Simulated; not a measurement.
Planning a run of the program on GaN (honeycomb monolayer). The input:

```yaml
crystal:
  lattice:
    - [3.2121602344, 0.0, 0.0]
    - [-1.6060801172, 2.781812364, 0.0]
    - [0.0, 0.0, 23.2]
  atoms:
    - { symbol: Ga, position: [0.3333333333, 0.6666666667, 0.4999998985] }
    - { symbol: "N", position: [0.6666666667, 0.3333333333, 0.5000001015] }
  periodic: [true, true, false]
kpoints:
  mp_grid: { grid: [9, 9, 1] }
hamiltonian:
  xc: pbe
  pseudopotentials: { kind: paw, paw: { folder: soft_1 } }
scf:
  occupations: { method: fixed }
gw:
  n_empty_bands: 252
  ecut_chi: 66.0
  qp_bands: [v2, c2]
  qp_kpoints: band_edges
  screening: { model: godby_needs }
```

```sh
dft run input.yaml --threads 3 --pin off --max-ram 92160MiB --backend cuda --events-out ev --progress --plain --runs-dir out --devices 1 --max-vram 13GiB
```

**Question.** How long will it take on 1 × NVIDIA H100 80GB HBM3 (shared by 6 runs) with 3 threads of AMD EPYC 7R13 (Zen 3), shared host, and how much memory?

It took 25 s; on shared hardware allow 13 s to 51 s. Peak host memory was 1.7 GiB. The sizes that set the cost: 4085 plane waves a state, 12 irreducible k points, 261 bands summed, 247 plane waves in the screening and 9 SCF cycles.

The screening grows as filled bands × empty bands × pairs of k points, times the square of the screening basis for the matrix.

[Paths, hosts, dates, memory and timing lines, banners, echoed tables and standing remarks are left out of the program output.]

[Logs are printed without paths, hosts, clocks, repeated set-up lines and the standing remarks that a program may print on its own settings, such as how far it seeks lower states.]

[Runs of the session that timed out or met a known fault of the program may be left out.]

[Cells called generated may have been cut or substituted from an entry of the Crystallography Open Database or the Materials Project.]

[Hosts, paths, dates, database ids (printed as entryN), source tags and the programs' standing remarks are cut or masked in the printed files.]
